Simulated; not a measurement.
# La on Al(111): change of the work function, part 2 of 3

How does La on the fcc site change the work function of Al(111) as the layer fills?

Plane-wave DFT, PBE, built-in PAW.

So far, work function, upper face (eV): step 2 (the clean slab) 4.02.

### 3. Adsorbate added, k-mesh 4×4×1, coverage 0.111 ML

System of this step: La/Al(111). The cell holds 37 atoms: 36 Al and 1 La. Its edges and angles: a = 8.591 Å, b = 8.591 Å, c = 27.904 Å, α = 90.0°, β = 90.0°, γ = 60.0°. Vacuum lies along c.

The clean slab as it ended is repeated in the plane and the adsorbate is set on one face; the cell's size fixes the coverage, and the k-mesh shrinks with it to keep the sampling density about even. Adsorbate and upper layers relax, since the dipole depends on the height.

File input.yaml:

```yaml
crystal:
  lattice:
    - [8.5913473915, 0.0, 0.0]
    - [4.2956736957, 7.4403250937, 0.0]
    - [0.0, 0.0, 27.9036684952]
  atoms:
    - { symbol: Al, position: [0.0, 0.0, 0.3225382355] }
    - { symbol: Al, position: [0.1111111111, 0.1111111111, 0.4063361272] }
    - { symbol: Al, position: [0.2222222222, 0.2222222222, 0.4882497696] }
    - { symbol: Al, position: [0.0, 0.0, 0.5718786497] }
    - { symbol: Al, position: [0.0, 0.3333333333, 0.3225382355] }
    - { symbol: Al, position: [0.1111111111, 0.4444444444, 0.4063361272] }
    - { symbol: Al, position: [0.2222222222, 0.5555555556, 0.4882497696] }
    - { symbol: Al, position: [0.0, 0.3333333333, 0.5718786497] }
    - { symbol: Al, position: [0.0, 0.6666666667, 0.3225382355] }
    - { symbol: Al, position: [0.1111111111, 0.7777777778, 0.4063361272] }
    - { symbol: Al, position: [0.2222222222, 0.8888888889, 0.4882497696] }
    - { symbol: Al, position: [0.0, 0.6666666667, 0.5718786497] }
    - { symbol: Al, position: [0.3333333333, 0.0, 0.3225382355] }
    - { symbol: Al, position: [0.4444444444, 0.1111111111, 0.4063361272] }
    - { symbol: Al, position: [0.5555555556, 0.2222222222, 0.4882497696] }
    - { symbol: Al, position: [0.3333333333, 0.0, 0.5718786497] }
    - { symbol: Al, position: [0.3333333333, 0.3333333333, 0.3225382355] }
    - { symbol: Al, position: [0.4444444444, 0.4444444444, 0.4063361272] }
    - { symbol: Al, position: [0.5555555556, 0.5555555556, 0.4882497696] }
    - { symbol: Al, position: [0.3333333333, 0.3333333333, 0.5718786497] }
    - { symbol: Al, position: [0.3333333333, 0.6666666667, 0.3225382355] }
    - { symbol: Al, position: [0.4444444444, 0.7777777778, 0.4063361272] }
    - { symbol: Al, position: [0.5555555556, 0.8888888889, 0.4882497696] }
    - { symbol: Al, position: [0.3333333333, 0.6666666667, 0.5718786497] }
    - { symbol: Al, position: [0.6666666667, 0.0, 0.3225382355] }
    - { symbol: Al, position: [0.7777777778, 0.1111111111, 0.4063361272] }
    - { symbol: Al, position: [0.8888888889, 0.2222222222, 0.4882497696] }
    - { symbol: Al, position: [0.6666666667, 0.0, 0.5718786497] }
    - { symbol: Al, position: [0.6666666667, 0.3333333333, 0.3225382355] }
    - { symbol: Al, position: [0.7777777778, 0.4444444444, 0.4063361272] }
    - { symbol: Al, position: [0.8888888889, 0.5555555556, 0.4882497696] }
    - { symbol: Al, position: [0.6666666667, 0.3333333333, 0.5718786497] }
    - { symbol: Al, position: [0.6666666667, 0.6666666667, 0.3225382355] }
    - { symbol: Al, position: [0.7777777778, 0.7777777778, 0.4063361272] }
    - { symbol: Al, position: [0.8888888889, 0.8888888889, 0.4882497696] }
    - { symbol: Al, position: [0.6666666667, 0.6666666667, 0.5718786497] }
    - { symbol: La, position: [0.1111111111, 0.1111111111, 0.6774617645] }
kpoints:
  mp_grid: { grid: [4, 4, 1] }
hamiltonian:
  xc: pbe
scf:
  occupations: { method: fermi_dirac, width: 0.1 }
  convergence: { dr2_threshold: 1.0e-08 }
efield:
  axis: 3
  dipole_correction: true
  ramp_position: 0.97
  ramp_width: 0.06
relax:
  f_tol: 0.02
  max_steps: 60
  constraints:
    - { sites: [0, 1, 4, 5, 8, 9, 12, 13, 16, 17, 20, 21, 24, 25, 28, 29, 32, 33] }
output:
  write_potential: true
  write_density: true
  volumetric_format: npy
```

Started as:

```
dft run input.yaml --threads 2 --pin off --max-ram 4096MiB --backend cpu --events-out ev --progress --plain --runs-dir out
```

Numbers of over 12 decimals in the logs are rounded to 6 here.

The program printed:

```text
[...]
Crystal: 37 atoms, lattice volume = 1783.670 Å³
Basis set: ecut = 420 eV, 34827 PW (Γ), exchange–correlation on 120×120×384 points (8 copies of the dense FFT grid, shifted against one another)
Bands: 97, of which v1, the nominal top of the filled ones, is band 60 counted from 1 (59 counted from 0)
Symmetry: 6 space group operations
[...]
k-points: 4 of 16 (time reversal used)
[...]
SCF iter   1: F=—  HF=-25592.754313 eV  |F-HF|=—  |Δ(HF+E_count)|=         —  Δρ=9.28e-3  dr2=1.32e1  ethr=1.77e-3  p=0.676 e·Å  D=6.86e-2 V/Å  ΔV_dip=-1.91 eV  dr2_dipole=5.01e0  V_vac-E_F(+/−)=2.11/4.02 eV  ⟨swp⟩=17.5  Hψ=3102  notcnv=0  defer=2
[...]
SCF iter  13: F=-25592.535645 eV  HF=-25592.535645 eV  |F-HF|=4.46e-9  |Δ(HF+E_count)|=   2.09e-8  Δρ=3.25e-7  dr2=5.48e-9  ethr=8.40e-12  p=0.556 e·Å  D=5.64e-2 V/Å  ΔV_dip=-1.57 eV  dr2_dipole=1.79e-9  V_vac-E_F(+/−)=2.44/4.01 eV  ⟨swp⟩=10.0  Hψ=2943  notcnv=0
SCF 1 converged in 13 iterations: F = -25592.535645 eV  dr2 = 5.48e-9
[...]
relax step   1: F+E_penalty+E_count = -25592.53564544 eV  Δ(F+E_penalty+E_count) = +0.000e0 eV  max|allowed force component| = 2.079e0 eV/Å  Δτ_max = 0.0000 Å  (13 SCF iters, accepted)
[...]
SCF iter   1: F=—  HF=-25592.976550 eV  |F-HF|=—  |Δ(HF+E_count)|=         —  Δρ=2.04e-3  dr2=3.21e-1  ethr=2.12e-4  p=0.556 e·Å  D=5.64e-2 V/Å  ΔV_dip=-1.57 eV  dr2_dipole=4.17e-2  V_vac-E_F(+/−)=2.46/4.03 eV  ⟨swp⟩=1.0  Hψ=1297  notcnv=0
[...]
eigensolver tolerance schedule calibrated: the retry pair's looser diagonalisation under-reported the residual by θ = 0.21 (0.18/decade); ethr = c·dr2/N_el runs at the constant in force after the calibration composes with the one it found (an armed cap, an earlier calibration), c = 3.0e-2
[...]
SCF iter   2: F=—  HF=-25592.956869 eV  |F-HF|=—  |Δ(HF+E_count)|=   1.97e-2  Δρ=3.37e-3  dr2=2.85e-1  ethr=8.09e-5  p=0.580 e·Å  D=5.88e-2 V/Å  ΔV_dip=-1.64 eV  dr2_dipole=2.33e-2  V_vac-E_F(+/−)=2.40/4.04 eV  ⟨swp⟩=2.5  Hψ=772  notcnv=0
[...]
SCF iter  11: F=-25592.942239 eV  HF=-25592.942239 eV  |F-HF|=1.15e-9  |Δ(HF+E_count)|=   1.36e-9  Δρ=2.09e-7  dr2=2.26e-9  ethr=2.52e-12  p=0.581 e·Å  D=5.89e-2 V/Å  ΔV_dip=-1.64 eV  dr2_dipole=6.81e-11  V_vac-E_F(+/−)=2.38/4.03 eV  ⟨swp⟩=10.8  Hψ=2649  notcnv=0
SCF 2 converged in 11 iterations: F = -25592.942239 eV  dr2 = 2.26e-9
relax step   2: F+E_penalty+E_count = -25592.94223866 eV  Δ(F+E_penalty+E_count) = -4.066e-1 eV  max|allowed force component| = 1.633e0 eV/Å  Δτ_max = 0.1948 Å  (11 SCF iters, accepted)
SCF iter   1: F=—  HF=-25593.239197 eV  |F-HF|=—  |Δ(HF+E_count)|=         —  Δρ=2.28e-3  dr2=5.87e-1  ethr=2.64e-3  p=0.581 e·Å  D=5.89e-2 V/Å  ΔV_dip=-1.64 eV  dr2_dipole=1.06e-1  V_vac-E_F(+/−)=2.41/4.05 eV  ⟨swp⟩=3.0  Hψ=818  notcnv=0
[...]
SCF iter   9: F=-25593.189513 eV  HF=-25593.189513 eV  |F-HF|=5.58e-9  |Δ(HF+E_count)|=   5.02e-8  Δρ=3.02e-7  dr2=4.96e-9  ethr=8.40e-12  p=0.592 e·Å  D=6.01e-2 V/Å  ΔV_dip=-1.68 eV  dr2_dipole=3.48e-10  V_vac-E_F(+/−)=2.36/4.04 eV  ⟨swp⟩=11.5  Hψ=2823  notcnv=0
SCF 3 converged in 9 iterations: F = -25593.189513 eV  dr2 = 4.96e-9
[...]
relax step   3: F+E_penalty+E_count = -25593.18951339 eV  Δ(F+E_penalty+E_count) = -2.473e-1 eV  max|allowed force component| = 5.514e-1 eV/Å  Δτ_max = 0.1955 Å  (9 SCF iters, accepted)
[...]
relax step   4: F+E_penalty+E_count = -25593.27674128 eV  Δ(F+E_penalty+E_count) = -8.723e-2 eV  max|allowed force component| = 1.924e-1 eV/Å  Δτ_max = 0.1998 Å  (9 SCF iters, accepted)
[...]
relax step   5: F+E_penalty+E_count = -25593.28953262 eV  Δ(F+E_penalty+E_count) = -1.279e-2 eV  max|allowed force component| = 3.486e-1 eV/Å  Δτ_max = 0.1815 Å  (9 SCF iters, accepted)
[...]
relax step   6: F+E_penalty+E_count = -25593.30396463 eV  Δ(F+E_penalty+E_count) = -1.443e-2 eV  max|allowed force component| = 1.269e-1 eV/Å  Δτ_max = 0.0701 Å  (8 SCF iters, accepted)
SCF iter   1: F=—  HF=-25593.306814 eV  |F-HF|=—  |Δ(HF+E_count)|=         —  Δρ=3.05e-4  dr2=1.93e-2  ethr=5.95e-5  p=0.579 e·Å  D=5.87e-2 V/Å  ΔV_dip=-1.64 eV  dr2_dipole=3.97e-3  V_vac-E_F(+/−)=2.42/4.06 eV  ⟨swp⟩=2.8  Hψ=838  notcnv=0
[...]
SCF iter   7: F=-25593.305703 eV  HF=-25593.305703 eV  |F-HF|=1.62e-8  |Δ(HF+E_count)|=   9.81e-8  Δρ=3.80e-7  dr2=4.15e-9  ethr=8.40e-12  p=0.578 e·Å  D=5.87e-2 V/Å  ΔV_dip=-1.64 eV  dr2_dipole=2.91e-10  V_vac-E_F(+/−)=2.42/4.06 eV  ⟨swp⟩=10.8  Hψ=3126  notcnv=0
SCF 7 converged in 7 iterations: F = -25593.305703 eV  dr2 = 4.15e-9
relax step   7: F+E_penalty+E_count = -25593.30570275 eV  Δ(F+E_penalty+E_count) = -1.738e-3 eV  max|allowed force component| = 3.067e-3 eV/Å  Δτ_max = 0.0123 Å  (7 SCF iters, accepted)
NSCF: frozen V_eff on 4 k-points
[...]
SCF converged after 7 iterations
Free energy (F): -25593.305703 eV
[...]
Internal energy: -25592.706942 eV  (E = F + TS)
E sigma→0 (E₀):  -25593.006322 eV
Entropy (-TS):   -0.598761 eV (-16.183 meV/atom)
Fermi energy:    0.836815 eV
Dipole field:    D = 0.058694 V/Å  (p = 0.578554 e·Å, saw-weighted, corrected)
Work function:   Φ+ = 2.4214 eV   Φ− = 4.0591 eV
[...]
--- Forces (eV/Å), atoms counted from 1 ---
  atom   1  Al     0.02130381     0.01229976     0.00860678
  atom   2  Al     0.00000000    -0.00000000    -0.07756291
  atom   3  Al    -0.00081459    -0.00047030    -0.00078676
  atom   4  Al     0.00022615     0.00013057    -0.00157059
  atom   5  Al     0.00000000    -0.02459952     0.00860678
  atom   6  Al     0.04407265    -0.00010873     0.03255759
  atom   7  Al    -0.00265576     0.00153330    -0.00271575
  atom   8  Al     0.00000000    -0.00026113    -0.00157059
  atom   9  Al    -0.00623192     0.00359800    -0.03233056
  atom  10  Al     0.02213049    -0.03811367     0.03255759
  atom  11  Al    -0.00000000     0.00094061    -0.00078676
  atom  12  Al    -0.00145443     0.00083971    -0.00170846
  atom  13  Al    -0.02130381     0.01229976     0.00860678
  atom  14  Al     0.02194216     0.03822240     0.03255759
  atom  15  Al     0.00000000    -0.00306660    -0.00271575
  atom  16  Al    -0.00022615     0.00013057    -0.00157059
  atom  17  Al    -0.03084517    -0.01780847    -0.01457582
  atom  18  Al    -0.00000000     0.00000000     0.09952315
  atom  19  Al     0.00265576     0.00153330    -0.00271575
  atom  20  Al     0.00121562     0.00070184    -0.00092798
  atom  21  Al    -0.00000000     0.03561693    -0.01457582
  atom  22  Al    -0.02213049    -0.03811367     0.03255759
  atom  23  Al     0.00121873    -0.00070364     0.00220784
  atom  24  Al     0.00000000    -0.00140368    -0.00092798
  atom  25  Al     0.00000000    -0.00719600    -0.03233056
  atom  26  Al    -0.02194216     0.03822240     0.03255759
  atom  27  Al     0.00081459    -0.00047030    -0.00078676
  atom  28  Al     0.00000000    -0.00167943    -0.00170846
  atom  29  Al     0.03084517    -0.01780847    -0.01457582
  atom  30  Al    -0.04407265    -0.00010873     0.03255759
  atom  31  Al    -0.00000000     0.00140727     0.00220784
  atom  32  Al    -0.00121562     0.00070184    -0.00092798
  atom  33  Al     0.00623192     0.00359800    -0.03233056
  atom  34  Al     0.00000000    -0.00000000    -0.08670313
  atom  35  Al    -0.00121873    -0.00070364     0.00220784
  atom  36  Al     0.00145443     0.00083971    -0.00170846
  atom  37  La     0.00000000    -0.00000000     0.00080401
  max |Σ_I F_I| component: 2.76e-6 eV/Å
--- Band table (eV) ---
  k-point 0: bands = [... 56 lower, 0.3748, 0.3748, 0.4437, 0.4437, 0.4741, 0.4809, 0.8383, 0.8383, ... 33 higher]
  k-point 1: bands = [... 56 lower, 0.4389, 0.5219, 0.5871, 0.6155, 0.6780, 0.7485, 1.0706, 1.1581, ... 33 higher]
  k-point 2: bands = [... 56 lower, 0.7484, 0.7618, 0.8085, 0.9744, 1.0660, 1.0799, 1.3560, 1.4628, ... 33 higher]
  k-point 3: bands = [... 56 lower, 0.7604, 0.8694, 0.9146, 1.0380, 1.1006, 1.1251, 1.1990, 1.2640, ... 33 higher]
--- Relaxed structure (7 steps of the walk, 7 accepted, 0 SCFs on fresh bases) ---
  F+E_penalty+E_count = -25593.30570275 eV   max|allowed force component| = 3.067e-3 eV/Å
  atoms:
    - { symbol: Al, position: [1.111111328069972e-11, 1.1111113280699722e-11, 0.322538] }
    - { symbol: Al, position: [0.111111, 0.111111, 0.406336] }
    - { symbol: Al, position: [0.223788, 0.223788, 0.487541] }
    - { symbol: Al, position: [-0.00392443, -0.00392443, 0.568132] }
    - { symbol: Al, position: [1.1111112030448567e-11, 0.333333, 0.322538] }
    - { symbol: Al, position: [0.111111, 0.444444, 0.406336] }
    - { symbol: Al, position: [0.223973, 0.554680, 0.490885] }
    - { symbol: Al, position: [-0.00392443, 0.341182, 0.568132] }
    - { symbol: Al, position: [-2.2222168549745902e-11, 0.666667, 0.322538] }
    - { symbol: Al, position: [0.111111, 0.777778, 0.406336] }
    - { symbol: Al, position: [0.223788, 0.885758, 0.487541] }
    - { symbol: Al, position: [-0.00109845, 0.667216, 0.572626] }
    - { symbol: Al, position: [0.333333, 1.1111113280699722e-11, 0.322538] }
    - { symbol: Al, position: [0.444444, 0.111111, 0.406336] }
    - { symbol: Al, position: [0.554680, 0.223973, 0.490885] }
    - { symbol: Al, position: [0.341182, -0.00392443, 0.568132] }
    - { symbol: Al, position: [0.333333, 0.333333, 0.322538] }
    - { symbol: Al, position: [0.444444, 0.444444, 0.406336] }
    - { symbol: Al, position: [0.554680, 0.554680, 0.490885] }
    - { symbol: Al, position: [0.330994, 0.330994, 0.579080] }
    - { symbol: Al, position: [0.333333, 0.666667, 0.322538] }
    - { symbol: Al, position: [0.444444, 0.777778, 0.406336] }
    - { symbol: Al, position: [0.557677, 0.887828, 0.488046] }
    - { symbol: Al, position: [0.330994, 0.671346, 0.579080] }
    - { symbol: Al, position: [0.666667, -2.2222204306928902e-11, 0.322538] }
    - { symbol: Al, position: [0.777778, 0.111111, 0.406336] }
    - { symbol: Al, position: [0.885758, 0.223788, 0.487541] }
    - { symbol: Al, position: [0.667216, -0.00109845, 0.572626] }
    - { symbol: Al, position: [0.666667, 0.333333, 0.322538] }
    - { symbol: Al, position: [0.777778, 0.444444, 0.406336] }
    - { symbol: Al, position: [0.887828, 0.557677, 0.488046] }
    - { symbol: Al, position: [0.671346, 0.330994, 0.579080] }
    - { symbol: Al, position: [0.666667, 0.666667, 0.322538] }
    - { symbol: Al, position: [0.777778, 0.777778, 0.406336] }
    - { symbol: Al, position: [0.887828, 0.887828, 0.488046] }
    - { symbol: Al, position: [0.667216, 0.667216, 0.572626] }
    - { symbol: La, position: [0.111111, 0.111111, 0.654635] }
```

Wall time 4.9 min (2 threads of Intel Xeon Platinum 8259CL at 2.50GHz (Skylake/Cascade Lake), shared host); peak memory 2.3 GiB.

Step by step:

| step | energy less that of the first step (eV) | largest force component (eV/Å) |
| --- | --- | --- |
| 1 | 0.0000 | 2.0795 |
| 2 | -0.4066 | 1.6332 |
| 3 | -0.6539 | 0.5514 |
| 4 | -0.7411 | 0.1924 |
| 5 | -0.7539 | 0.3486 |
| 6 | -0.7683 | 0.1269 |
| 7 | -0.7701 | 0.0031 |

The run keeps the 6 symmetry operations that it works with, so distortions that break them were not tested.

The atoms that moved most (Å):

| atom | dx | dy | dz | length |
| --- | --- | --- | --- | --- |
| La37 | 0.000 | 0.000 | -0.637 | 0.637 |
| Al32 | 0.030 | -0.017 | 0.201 | 0.204 |
| Al20 | -0.030 | -0.017 | 0.201 | 0.204 |
| Al24 | 0.000 | 0.035 | 0.201 | 0.204 |
| Al8 | 0.000 | 0.058 | -0.105 | 0.120 |
| Al4 | -0.051 | -0.029 | -0.105 | 0.120 |
| Al16 | 0.051 | -0.029 | -0.105 | 0.120 |
| Al7 | 0.011 | -0.007 | 0.074 | 0.075 |

The relaxed structure:

```cif
data_structure
_symmetry_space_group_name_H-M 'P 1'
_symmetry_Int_Tables_number 1
_cell_length_a 8.5913
_cell_length_b 8.5913
_cell_length_c 27.9037
_cell_angle_alpha 90.000
_cell_angle_beta 90.000
_cell_angle_gamma 60.000
_cell_volume 1783.67
loop_
_atom_site_label
_atom_site_type_symbol
_atom_site_fract_x
_atom_site_fract_y
_atom_site_fract_z
_atom_site_occupancy
Al1 Al 0.00000 0.00000 0.32254 1
Al2 Al 0.11111 0.11111 0.40634 1
Al3 Al 0.22379 0.22379 0.48754 1
Al4 Al 0.99608 0.99608 0.56813 1
Al5 Al 0.00000 0.33333 0.32254 1
Al6 Al 0.11111 0.44444 0.40634 1
Al7 Al 0.22397 0.55468 0.49088 1
Al8 Al 0.99608 0.34118 0.56813 1
Al9 Al 0.00000 0.66667 0.32254 1
Al10 Al 0.11111 0.77778 0.40634 1
Al11 Al 0.22379 0.88576 0.48754 1
Al12 Al 0.99890 0.66722 0.57263 1
Al13 Al 0.33333 0.00000 0.32254 1
Al14 Al 0.44444 0.11111 0.40634 1
Al15 Al 0.55468 0.22397 0.49088 1
Al16 Al 0.34118 0.99608 0.56813 1
Al17 Al 0.33333 0.33333 0.32254 1
Al18 Al 0.44444 0.44444 0.40634 1
Al19 Al 0.55468 0.55468 0.49088 1
Al20 Al 0.33099 0.33099 0.57908 1
Al21 Al 0.33333 0.66667 0.32254 1
Al22 Al 0.44444 0.77778 0.40634 1
Al23 Al 0.55768 0.88783 0.48805 1
Al24 Al 0.33099 0.67135 0.57908 1
Al25 Al 0.66667 0.00000 0.32254 1
Al26 Al 0.77778 0.11111 0.40634 1
Al27 Al 0.88576 0.22379 0.48754 1
Al28 Al 0.66722 0.99890 0.57263 1
Al29 Al 0.66667 0.33333 0.32254 1
Al30 Al 0.77778 0.44444 0.40634 1
Al31 Al 0.88783 0.55768 0.48805 1
Al32 Al 0.67135 0.33099 0.57908 1
Al33 Al 0.66667 0.66667 0.32254 1
Al34 Al 0.77778 0.77778 0.40634 1
Al35 Al 0.88783 0.88783 0.48805 1
Al36 Al 0.66722 0.66722 0.57263 1
La37 La 0.11111 0.11111 0.65464 1
```

Numbers from this step:

```yaml
energy_at_zero_smearing: -25593.0063 eV
work_function_upper_face: 2.421 eV
work_function_lower_face: 4.059 eV
dipole_along_the_normal: 0.5786 e·Å
step_between_the_vacuum_levels: -1.638 eV
```

Running mean over 2.338 Å of the planar mean; the ramp of the sawtooth is left out. Table of electron's electrostatic potential energy less the Fermi level by z:

z (Å), electron's electrostatic potential energy less the Fermi level (eV) and a bar from the least value:
```
        4       4.06 ##############################
        5       4.05 ##############################
        6       3.96 ##############################
        7       2.96 ##########################
        8      -1.33 ############
        9      -4.38 #
       10      -4.56 #
       11      -4.59 
       12      -4.70 
       13      -4.69 
       14      -4.58 
       15      -4.48 #
       16      -4.37 #
       17      -2.35 ########
       18       0.33 #################
       19       1.03 ####################
       20       1.96 #######################
       21       2.35 ########################
       22       2.41 ########################
       23       2.42 ########################
       24       2.42 ########################
```

The relaxation took 7 steps and lowered the energy by 0.77 eV; the largest force on the free atoms ends at 0.0031 eV/Å.

The covered face has 2.42 eV, -1.60 eV against the clean one; the bare back face has moved by +0.04 eV, a measure of how thin the slab is.

(Continued in part 3 of 3.)

[Logs are printed without paths, hosts, clocks, repeated set-up lines and the standing remarks that a program may print on its own settings, such as how far it seeks lower states.]

[Hosts, paths, dates, database ids (printed as entryN), source tags and the programs' standing remarks are cut or masked in the printed files.]

[Maps of the electrostatic potential energy from the program leave out the sawtooth potential of an applied field or a dipole correction, so their vacuum need not be flat; planar profiles and work functions include it.]
